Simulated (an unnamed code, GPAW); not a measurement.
## Screening of a field by OH/Ti(0001)

Aim: the dipole that a field along the normal induces in OH/Ti(0001).

Calculated with GPAW 26.7.0 and the unnamed code; unnamed-code plane waves; slab in vacuum with a dipole correction, relaxation; PAW set soft_1, in the first sound run; inputs show where later runs differ.

## (1) The structure

The cell holds 20 atoms: 16 Ti, 2 O and 2 H. Its edges and angles: a = 5.900 Å, b = 5.900 Å, c = 25.492 Å, α = 90.0°, β = 90.0°, γ = 60.0°. Vacuum lies along c.

## (2) Relaxation

Forces are removed first; all later runs use this geometry. The lowest 8 atoms are held at bulk positions and keep their forces.

input.yaml reads:

```yaml
crystal:
  lattice:
    - [5.9, 0.0, 0.0]
    - [2.95, 5.1095498823, 0.0]
    - [0.0, 0.0, 25.492418989]
  atoms:
    - { symbol: Ti, position: [0.3333333334, 0.3333333334, 0.3138187868] }
    - { symbol: Ti, position: [0.0, 0.0, 0.4057010049] }
    - { symbol: Ti, position: [0.3333333334, 0.3333333334, 0.4975832229] }
    - { symbol: Ti, position: [0.0, 0.0, 0.5894654409] }
    - { symbol: Ti, position: [0.3333333334, 0.8333333333, 0.3138187868] }
    - { symbol: Ti, position: [0.0, 0.5, 0.4057010049] }
    - { symbol: Ti, position: [0.3333333334, 0.8333333333, 0.4975832229] }
    - { symbol: Ti, position: [0.0, 0.5, 0.5894654409] }
    - { symbol: Ti, position: [0.8333333334, 0.3333333334, 0.3138187868] }
    - { symbol: Ti, position: [0.5, 0.0, 0.4057010049] }
    - { symbol: Ti, position: [0.8333333334, 0.3333333334, 0.4975832229] }
    - { symbol: Ti, position: [0.5, 0.0, 0.5894654409] }
    - { symbol: Ti, position: [0.8333333334, 0.8333333333, 0.3138187868] }
    - { symbol: Ti, position: [0.5, 0.5, 0.4057010049] }
    - { symbol: Ti, position: [0.8333333334, 0.8333333333, 0.4975832229] }
    - { symbol: Ti, position: [0.5, 0.5, 0.5894654409] }
    - { symbol: O, position: [0.3333333333, 0.3333333333, 0.6477384118] }
    - { symbol: O, position: [0.8333333333, 0.3333333333, 0.6477384118] }
    - { symbol: H, position: [0.3333333333, 0.3333333333, 0.6861812132] }
    - { symbol: H, position: [0.8333333333, 0.3333333333, 0.6861812132] }
kpoints:
  mp_grid: { grid: [6, 6, 1] }
hamiltonian:
  xc: pbe
  pseudopotentials: { kind: paw, paw: { folder: soft_1 } }
scf:
  occupations: { method: fermi_dirac, width: 0.1 }
efield:
  axis: 3
  dipole_correction: true
  ramp_width: 0.05
relax:
  f_tol: 0.02
  max_steps: 60
  constraints: [{ sites: [0, 1, 4, 5, 8, 9, 12, 13] }]
output:
  write_potential: true
  write_density: true
  volumetric_format: npy
```

Started as:

```bash
$ dft run input.yaml --threads 4 --pin off --max-ram 8192MiB --backend cpu --events-out ev --progress --plain --runs-dir out
```

Numbers of over 12 decimals in the logs are rounded to 6 here.

Output:

```text
Engine: dft, aarch64-unknown-linux-gnu
Pseudopotentials: kind: paw
Pseudopotential: Ti, paw, valence charge 12, recommended cutoff 420 eV (normal), soft_1/Ti.paw
Pseudopotential: O, paw, valence charge 6, recommended cutoff 420 eV (normal), soft_1/O.paw
Pseudopotential: H, paw, valence charge 1, recommended cutoff 420 eV (normal), soft_1/H.paw
Functional definition: PBE
  parameter kappa = 0.804
  parameter beta = 0.066725
  exchange = pbe_x(kappa = kappa, mu = beta*pi^2/3)
  correlation = pbe_c(beta = beta)
Crystal: 20 atoms, lattice volume = 768.503 Å³
Basis set: ecut = 420 eV, 14893 PW (Γ), exchange–correlation on 80×80×360 points (8 copies of the dense FFT grid, shifted against one another)
Bands: 124, of which v1, the nominal top of the filled ones, is band 103 counted from 1 (102 counted from 0)
Symmetry: 4 space group operations
Space group: Pm (ITA 6), of the structure as read, at distance tolerance 9.2e-5 Å
k-points: 13 of 36 (time reversal used)
Non-local potential: Ti, projectors of the file, l = 0: 3, l = 1: 2, l = 2: 3, l = 3: 1
Non-local potential: O, projectors of the file, l = 0: 2, l = 1: 2, l = 2: 1
Non-local potential: H, projectors of the file, l = 0: 2, l = 1: 1
PAW form: soft (Blöchl's): semilocal exchange-correlation on the pseudo side does not see the compensation charge
PAW one-centre angular grid: Ti, 590 points (default); XC on 64 Gauss nodes
PAW one-centre angular grid: O, 110 points (default); XC on 64 Gauss nodes
PAW one-centre angular grid: H, 110 points (default); XC on 64 Gauss nodes
Initial density: superposition of atomic densities (neutral atoms: chi_scale 0, normalization atom)
Initial wavefunctions: pseudopotential atomic-orbital guess
Functional: x = pbe(κ = 0.804, μ = 0.219515), c = pbe(β = 0.066725)
SCF iter   1: F=—  HF=-41173.386108 eV  |F-HF|=—  |Δ(HF+E_count)|=         —  Δρ=6.51e-2  dr2=2.59e2  ethr=3.10e-3  p=0.000 e·Å  D=1.51e-7 V/Å  ΔV_dip=-0.00 eV  dr2_dipole=4.58e0  V_vac-E_F(+/−)=7.86/7.86 eV  ⟨swp⟩=8.8  Hψ=6974  notcnv=0
efield: sawtooth ramp at fractional position 0.9750 (placed from the atoms, in the widest stretch of the axis that holds none; the zero of the levels goes with the place), width 0.0500; the density the first Hamiltonian is built on has a dipole p = 0.000 e·Å; the dipole correction subtracts the counter field D = 1.51e-7 V/Å, which shifts the + side's vacuum level by -0.00 eV against the − side's; the planar-averaged density in the ramp window peaks in size at 3.3e-6 e/Å³
preconditioner: auto → LDOS  [metal: Δε(μ)=0.005 eV  Ē_g=3.453 eV  σ=0.100 eV  W_gap=0.01  n_scr=136 (ndim 8)  ℏωp=11.5 eV  f_vac=0.522  D(μ)=22.78/eV (n_scr^D=150)  β→1.0]
SCF iter   2: F=—  HF=-41183.829010 eV  |F-HF|=—  |Δ(HF+E_count)|=    1.04e1  Δρ=8.43e-2  dr2=8.64e2  ethr=3.10e-3  p=0.802 e·Å  D=1.89e-1 V/Å  ΔV_dip=-4.81 eV  dr2_dipole=3.41e2  V_vac-E_F(+/−)=-2.34/2.48 eV  ⟨swp⟩=23.8  Hψ=20808  notcnv=0  recentre
SCF iter   3: F=—  HF=-41161.348009 eV  |F-HF|=—  |Δ(HF+E_count)|=    2.25e1  Δρ=3.05e-2  dr2=7.36e1  ethr=3.10e-3  p=0.116 e·Å  D=2.72e-2 V/Å  ΔV_dip=-0.69 eV  dr2_dipole=6.90e-1  V_vac-E_F(+/−)=5.91/6.57 eV  ⟨swp⟩=15.5  Hψ=9941  notcnv=0
SCF iter   4: F=—  HF=-41158.989426 eV  |F-HF|=—  |Δ(HF+E_count)|=    2.36e0  Δρ=1.51e-2  dr2=1.31e1  ethr=3.10e-3  p=-0.745 e·Å  D=-1.75e-1 V/Å  ΔV_dip=4.47 eV  dr2_dipole=8.81e0  V_vac-E_F(+/−)=8.74/4.32 eV  ⟨swp⟩=8.0  Hψ=3657  notcnv=2
SCF iter   5: F=—  HF=-41158.810972 eV  |F-HF|=—  |Δ(HF+E_count)|=   1.78e-1  Δρ=4.38e-3  dr2=3.03e0  ethr=3.10e-3  p=-0.821 e·Å  D=-1.93e-1 V/Å  ΔV_dip=4.93 eV  dr2_dipole=3.54e0  V_vac-E_F(+/−)=9.60/4.73 eV  ⟨swp⟩=2.6  Hψ=2561  notcnv=0
SCF iter   6: F=—  HF=-41158.938595 eV  |F-HF|=—  |Δ(HF+E_count)|=   1.28e-1  Δρ=3.08e-3  dr2=2.38e0  ethr=1.47e-3  p=-0.908 e·Å  D=-2.14e-1 V/Å  ΔV_dip=5.45 eV  dr2_dipole=1.14e0  V_vac-E_F(+/−)=10.19/4.82 eV  ⟨swp⟩=4.5  Hψ=1990  notcnv=0
SCF iter   7: F=—  HF=-41158.564944 eV  |F-HF|=—  |Δ(HF+E_count)|=   3.74e-1  Δρ=3.10e-3  dr2=1.20e0  ethr=1.16e-3  p=-0.691 e·Å  D=-1.63e-1 V/Å  ΔV_dip=4.15 eV  dr2_dipole=1.67e0  V_vac-E_F(+/−)=8.60/4.52 eV  ⟨swp⟩=2.6  Hψ=2235  notcnv=0
SCF iter   8: F=—  HF=-41158.361202 eV  |F-HF|=—  |Δ(HF+E_count)|=   2.04e-1  Δρ=3.83e-3  dr2=1.76e0  ethr=5.84e-4  p=-0.468 e·Å  D=-1.10e-1 V/Å  ΔV_dip=2.81 eV  dr2_dipole=2.32e-2  V_vac-E_F(+/−)=7.28/4.54 eV  ⟨swp⟩=4.6  Hψ=2737  notcnv=0
SCF iter   9: F=—  HF=-41158.315469 eV  |F-HF|=—  |Δ(HF+E_count)|=   4.57e-2  Δρ=1.70e-3  dr2=4.71e-1  ethr=5.84e-4  p=-0.431 e·Å  D=-1.02e-1 V/Å  ΔV_dip=2.59 eV  dr2_dipole=6.02e-1  V_vac-E_F(+/−)=7.06/4.52 eV  ⟨swp⟩=1.7  Hψ=1736  notcnv=0
SCF iter  10: F=—  HF=-41158.013193 eV  |F-HF|=—  |Δ(HF+E_count)|=   3.02e-1  Δρ=1.89e-3  dr2=3.15e-1  ethr=2.29e-4  p=0.170 e·Å  D=3.99e-2 V/Å  ΔV_dip=-1.02 eV  dr2_dipole=3.77e-2  V_vac-E_F(+/−)=3.37/4.41 eV  ⟨swp⟩=4.2  Hψ=2519  notcnv=0
SCF iter  11: F=—  HF=-41158.000017 eV  |F-HF|=—  |Δ(HF+E_count)|=   1.32e-2  Δρ=4.60e-4  dr2=2.10e-2  ethr=1.53e-4  p=0.356 e·Å  D=8.37e-2 V/Å  ΔV_dip=-2.13 eV  dr2_dipole=9.68e-3  V_vac-E_F(+/−)=2.29/4.43 eV  ⟨swp⟩=2.5  Hψ=2106  notcnv=0
SCF iter  12: F=—  HF=-41158.000547 eV  |F-HF|=—  |Δ(HF+E_count)|=   5.30e-4  Δρ=2.56e-4  dr2=2.36e-3  ethr=1.02e-5  p=0.368 e·Å  D=8.68e-2 V/Å  ΔV_dip=-2.21 eV  dr2_dipole=9.71e-4  V_vac-E_F(+/−)=2.22/4.43 eV  ⟨swp⟩=3.5  Hψ=2422  notcnv=0
SCF iter  13: F=—  HF=-41158.001136 eV  |F-HF|=—  |Δ(HF+E_count)|=   5.89e-4  Δρ=1.08e-4  dr2=2.30e-4  ethr=1.15e-6  p=0.377 e·Å  D=8.87e-2 V/Å  ΔV_dip=-2.26 eV  dr2_dipole=1.75e-5  V_vac-E_F(+/−)=2.16/4.42 eV  ⟨swp⟩=5.1  Hψ=2664  notcnv=0
SCF iter  14: F=—  HF=-41158.001177 eV  |F-HF|=—  |Δ(HF+E_count)|=   4.10e-5  Δρ=5.13e-5  dr2=1.17e-4  ethr=1.12e-7  p=0.376 e·Å  D=8.85e-2 V/Å  ΔV_dip=-2.26 eV  dr2_dipole=6.68e-5  V_vac-E_F(+/−)=2.15/4.41 eV  ⟨swp⟩=4.4  Hψ=3026  notcnv=0
SCF iter  15: F=-41158.001175 eV  HF=-41158.001176 eV  |F-HF|=8.51e-7  |Δ(HF+E_count)|=   4.68e-7  Δρ=1.59e-5  dr2=5.70e-6  ethr=4.85e-9  p=0.374 e·Å  D=8.81e-2 V/Å  ΔV_dip=-2.25 eV  dr2_dipole=4.46e-8  V_vac-E_F(+/−)=2.16/4.41 eV  ⟨swp⟩=29.8  Hψ=27845  notcnv=0
SCF 1 converged in 15 iterations: F = -41158.001175 eV  dr2 = 5.70e-6
  Residual-converged pass: ⟨swp⟩=2.0  Hψ=1683  notcnv=0  max |occ|·‖R‖ = 7.1e-9 eV (tolerance 1.0e-8 eV)  dr2=5.70e-6  dr2_onsite=1.12e-7  max |Δocc| = 5.2e-11
  greatest PAW one-centre occupation: 0.999 electrons in one spin orbital (limit 2), on the Ti atom at site 14 (counted from 0), in its partial waves of l = 0
[...]
SCF 3 converged in 7 iterations: F = -41158.696091 eV  dr2 = 3.02e-6
relax step   3: F+E_penalty+E_count = -41158.69609064 eV  Δ(F+E_penalty+E_count) = -1.050e-1 eV  max|allowed force component| = 1.150e-1 eV/Å  Δτ_max = 0.1458 Å  (7 SCF iters, dr2 threshold 1.87e-5 eV, accepted)
[...]
relax step   4: F+E_penalty+E_count = -41158.70668051 eV  Δ(F+E_penalty+E_count) = -1.059e-2 eV  max|allowed force component| = 8.575e-2 eV/Å  Δτ_max = 0.0699 Å  (6 SCF iters, dr2 threshold 8.27e-7 eV, accepted)
[...]
relax step   5: F+E_penalty+E_count = -41158.70977696 eV  Δ(F+E_penalty+E_count) = -3.096e-3 eV  max|allowed force component| = 7.429e-2 eV/Å  Δτ_max = 0.0457 Å  (6 SCF iters, dr2 threshold 4.60e-7 eV, accepted)
[...]
relax step   6: F+E_penalty+E_count = -41158.71015187 eV  Δ(F+E_penalty+E_count) = -3.749e-4 eV  max|allowed force component| = 8.514e-3 eV/Å  Δτ_max = 0.0176 Å  (4 SCF iters, dr2 threshold 3.07e-6 eV, accepted)
iter 1 solved again at ethr=7.74e-10 eV; its pass at ethr=3.10e-3 eV (dr2=1.60e-6 eV) is discarded
SCF iter   1: F=—  HF=-41158.710085 eV  |F-HF|=—  |Δ(HF+E_count)|=         —  Δρ=1.34e-5  dr2=1.60e-6  ethr=7.74e-10  p=0.363 e·Å  D=8.55e-2 V/Å  ΔV_dip=-2.18 eV  dr2_dipole=1.70e-8  V_vac-E_F(+/−)=2.24/4.42 eV  ⟨swp⟩=1.0  Hψ=3822  notcnv=0
efield: sawtooth ramp at fractional position 0.9750 (handed on by an earlier solve), width 0.0500; the density the first Hamiltonian is built on has a dipole p = 0.363 e·Å; the dipole correction subtracts the counter field D = 8.55e-2 V/Å, which shifts the + side's vacuum level by -2.18 eV against the − side's; the planar-averaged density in the ramp window peaks in size at 4.5e-6 e/Å³
preconditioner: auto → LDOS  [metal: Δε(μ)=0.012 eV  Ē_g=3.067 eV  σ=0.100 eV  W_gap=0.03  n_scr=136 (ndim 8)  ℏωp=11.5 eV  f_vac=0.545  D(μ)=28.46/eV (n_scr^D=242)  β→1.0]
SCF iter   2: F=—  HF=-41158.710153 eV  |F-HF|=—  |Δ(HF+E_count)|=   6.79e-5  Δρ=1.04e-5  dr2=1.01e-6  ethr=7.74e-10  p=0.363 e·Å  D=8.55e-2 V/Å  ΔV_dip=-2.18 eV  dr2_dipole=4.48e-9  V_vac-E_F(+/−)=2.24/4.42 eV  ⟨swp⟩=2.9  Hψ=3020  notcnv=0
SCF iter   3: F=-41158.710153 eV  HF=-41158.710153 eV  |F-HF|=2.08e-8  |Δ(HF+E_count)|=   1.38e-7  Δρ=2.55e-6  dr2=9.15e-8  ethr=4.85e-11  p=0.363 e·Å  D=8.55e-2 V/Å  ΔV_dip=-2.18 eV  dr2_dipole=8.26e-11  V_vac-E_F(+/−)=2.24/4.42 eV  ⟨swp⟩=9.8  Hψ=12368  notcnv=0
SCF 7 converged in 3 iterations: F = -41158.710153 eV  dr2 = 9.15e-8
relax step   7: F+E_penalty+E_count = -41158.71015264 eV  Δ(F+E_penalty+E_count) = -7.644e-7 eV  max|allowed force component| = 8.778e-3 eV/Å  Δτ_max = 0.0000 Å  (3 SCF iters, accepted)
NSCF: frozen V_eff on 13 k-points
the band table was solved once a step of the walk had ended and its energy, with any forces and stress, was formed, with the checks that follow a solve (6866 applications of the Hamiltonian). They found nothing against the state; the energy, forces and stress were not computed again (output.eigenvalues in the input reference)
WARN: The output density's exchange-correlation potential varies sharply where the density is thin. Do not read a vacuum level from v_tot or v_xc, or from such a field of the output density. On a cell that repeats whose density bears no net charge and no dipole along the vacuum's axis use v_es (v_loc + v_h of the components); under efield.dipole_correction with no amplitude use v_es + v_field, which holds any externa [...]
SCF converged after 3 iterations
Free energy (F): -41158.710153 eV
Harris-Foulkes:  -41158.710153 eV  (|F-HF|=2.08e-8)
Internal energy: -41157.780301 eV  (E = F + TS)
E sigma→0 (E₀):  -41158.245227 eV
Entropy (-TS):   -0.929852 eV (-46.493 meV/atom)
Fermi energy:    3.135066 eV
Dipole field:    D = 0.085547 V/Å  (p = 0.363321 e·Å, saw-weighted, corrected)
Work function:   Φ+ = 2.2383 eV   Φ− = 4.4191 eV
Levels:          The Fermi level and band energies are counted from a zero that moves with the ramp; work functions are not
--- Per-component energies (eV) ---
  E_band       = -4612.334576
  E_kinetic    = 4850.828421
  E_local      = -220686.983223  (includes V_loc(G=0)·N_el)
  E_nonlocal   = 1076.504429
  E_hartree    = 107760.301906
  E_xc         = -2009.493225
  E_vxc        = -2519.319718  (∫ρ·V_xc dr)
  E_paw        = -17001.507037  (= ΣΔE_a)
  E_vpaw       = -2869.883393  (= ΣTr[D̂ρ^β])
  E_aug_tail   = -0.001759  (compensation charges beyond the density's cutoff)
  E_efield     = 0.015541  (sawtooth field / dipole correction)
  E_vefield    = 15.930420  (∫n·V_field dr)
  E_ewald      = 84852.554646
  E_smearing   = -0.929852  (= −TS)
  E_closure    = 0.000000  (closes the sum)
  Σ components = -41158.710153   (vs F -41158.710153, Δ=0.00e0)
--- Forces (eV/Å), atoms counted from 1 ---
  atom   1  Ti     0.00000000    -0.02305985     0.60308461
  atom   2  Ti     0.00000000     0.06233337    -0.68506134
  atom   3  Ti     0.00000000    -0.00250172    -0.00064129
  atom   4  Ti     0.00000000    -0.00138597    -0.00473451
  atom   5  Ti     0.00000000     0.02198331     0.57834934
  atom   6  Ti     0.00000000    -0.05782271    -0.49552768
  atom   7  Ti     0.00000000     0.00109921    -0.00211349
  atom   8  Ti     0.00000000    -0.00566247     0.00464615
  atom   9  Ti     0.00000000    -0.02305985     0.60308461
  atom  10  Ti     0.00000000     0.06233337    -0.68506134
  atom  11  Ti     0.00000000    -0.00250172    -0.00064129
  atom  12  Ti     0.00000000    -0.00138597    -0.00473451
  atom  13  Ti     0.00000000     0.02198331     0.57834934
  atom  14  Ti     0.00000000    -0.05782271    -0.49552768
  atom  15  Ti     0.00000000     0.00109921    -0.00211349
  atom  16  Ti     0.00000000    -0.00566247     0.00464615
  atom  17  O      0.00000000     0.00877758     0.00814940
  atom  18  O      0.00000000     0.00877758     0.00814940
  atom  19  H      0.00000000    -0.00365292    -0.00616920
  atom  20  H      0.00000000    -0.00365292    -0.00616920
  max |Σ_I F_I| component: 2.16e-4 eV/Å
--- Band table (eV; the first three rows and the last of 13) ---
  k-point 0: bands = [... 99 lower, 3.2920, 3.3562, 3.3673, 3.5417, 3.5921, 3.6273, 3.7468, 3.7920, ... 17 higher]
  k-point 1: bands = [... 99 lower, 3.2544, 3.2851, 3.2989, 3.3581, 3.4784, 3.5660, 3.6201, 3.6319, ... 17 higher]
  k-point 2: bands = [... 99 lower, 2.9653, 3.0850, 3.1100, 3.1608, 3.1735, 3.2567, 3.3033, 3.3136, ... 17 higher]
  k-point 12: bands = [... 99 lower, 2.7843, 2.7951, 2.9369, 3.0085, 3.0511, 3.0862, 3.1143, 3.2236, ... 17 higher]
--- Relaxed structure (7 steps of the walk, 7 accepted, 0 SCFs on fresh bases) ---
  F+E_penalty+E_count = -41158.71015264 eV   max|allowed force component| = 8.778e-3 eV/Å
  atoms:
    - { symbol: Ti, position: [0.333333, 0.3333333334, 0.313819] }
    - { symbol: Ti, position: [9.714451464823883e-18, 0.0, 0.4057010049] }
    - { symbol: Ti, position: [0.328886, 0.342228, 0.501172] }
    - { symbol: Ti, position: [0.00176835, -0.0035367, 0.583801] }
    - { symbol: Ti, position: [0.333333, 0.8333333333, 0.313819] }
    - { symbol: Ti, position: [0.0, 0.5, 0.4057010049] }
    - { symbol: Ti, position: [0.335506, 0.828988, 0.498000] }
    - { symbol: Ti, position: [-0.0072185, 0.514437, 0.591211] }
    - { symbol: Ti, position: [0.8333333333, 0.3333333334, 0.313819] }
    - { symbol: Ti, position: [0.5, 0.0, 0.4057010049] }
    - { symbol: Ti, position: [0.828886, 0.342228, 0.501172] }
    - { symbol: Ti, position: [0.501768, -0.0035367, 0.583801] }
    - { symbol: Ti, position: [0.833333, 0.8333333333, 0.313819] }
    - { symbol: Ti, position: [0.500000, 0.5, 0.4057010049] }
    - { symbol: Ti, position: [0.835506, 0.828988, 0.498000] }
    - { symbol: Ti, position: [0.492781, 0.514437, 0.591211] }
    - { symbol: O, position: [0.347853, 0.304295, 0.636891] }
    - { symbol: O, position: [0.847853, 0.304295, 0.636891] }
    - { symbol: H, position: [0.361594, 0.276813, 0.674678] }
    - { symbol: H, position: [0.861594, 0.276813, 0.674678] }
```

Elapsed: 4.9 min, on 4 threads of Arm Neoverse V1, shared host; peak memory 2.4 GiB.

This run has no spin polarisation, although Ti can carry a moment.

Relaxation path:

```csv
step,energy less that of the first step (eV),largest force component (eV/Å)
1,0.0000,1.2662
2,-0.5899,0.5475
3,-0.6949,0.1150
4,-0.7055,0.0858
5,-0.7086,0.0743
6,-0.7090,0.0085
7,-0.7090,0.0088
```

Forces are held to the 4 operations that the run works with; a distortion that breaks them can't arise in this run.

The atoms that moved most (Å):

```csv
atom,dx,dy,dz,length
H19,0.000,-0.289,-0.293,0.412
H20,0.000,-0.289,-0.293,0.412
O17,0.000,-0.148,-0.277,0.314
O18,0.000,-0.148,-0.277,0.314
Ti4,0.000,-0.018,-0.144,0.146
Ti12,0.000,-0.018,-0.144,0.146
Ti11,0.000,0.045,0.091,0.102
Ti3,0.000,0.045,0.091,0.102
```

Final coordinates:

```cif
data_structure
_symmetry_space_group_name_H-M 'P 1'
_symmetry_Int_Tables_number 1
_cell_length_a 5.9000
_cell_length_b 5.9000
_cell_length_c 25.4924
_cell_angle_alpha 90.000
_cell_angle_beta 90.000
_cell_angle_gamma 60.000
_cell_volume 768.50
loop_
_atom_site_label
_atom_site_type_symbol
_atom_site_fract_x
_atom_site_fract_y
_atom_site_fract_z
_atom_site_occupancy
Ti1 Ti 0.33333 0.33333 0.31382 1
Ti2 Ti 0.00000 0.00000 0.40570 1
Ti3 Ti 0.32889 0.34223 0.50117 1
Ti4 Ti 0.00177 0.99646 0.58380 1
Ti5 Ti 0.33333 0.83333 0.31382 1
Ti6 Ti 0.00000 0.50000 0.40570 1
Ti7 Ti 0.33551 0.82899 0.49800 1
Ti8 Ti 0.99278 0.51444 0.59121 1
Ti9 Ti 0.83333 0.33333 0.31382 1
Ti10 Ti 0.50000 0.00000 0.40570 1
Ti11 Ti 0.82889 0.34223 0.50117 1
Ti12 Ti 0.50177 0.99646 0.58380 1
Ti13 Ti 0.83333 0.83333 0.31382 1
Ti14 Ti 0.50000 0.50000 0.40570 1
Ti15 Ti 0.83551 0.82899 0.49800 1
Ti16 Ti 0.49278 0.51444 0.59121 1
O17 O 0.34785 0.30429 0.63689 1
O18 O 0.84785 0.30429 0.63689 1
H19 H 0.36159 0.27681 0.67468 1
H20 H 0.86159 0.27681 0.67468 1
```

Numbers from this step:

```
free energy             : -41158.7102 eV
smearing term TS        : 0.9299 eV
symmetry operations     : 4
upper work function     : 2.238 eV
lower work function     : 4.419 eV
dipole along the normal : 0.3633 e·Å
dipole field            : 0.08555 V/Å
vacuum level above      : 5.373 eV
vacuum level below      : 7.554 eV
```

(Continued in part 2 of 3.)

[Logs are printed without paths, hosts, clocks, repeated set-up lines and the standing remarks that a program may print on its own settings, such as how far it seeks lower states.]

[Hosts, paths, dates, database ids (printed as entryN), source tags and the programs' standing remarks are cut or masked in the printed files.]
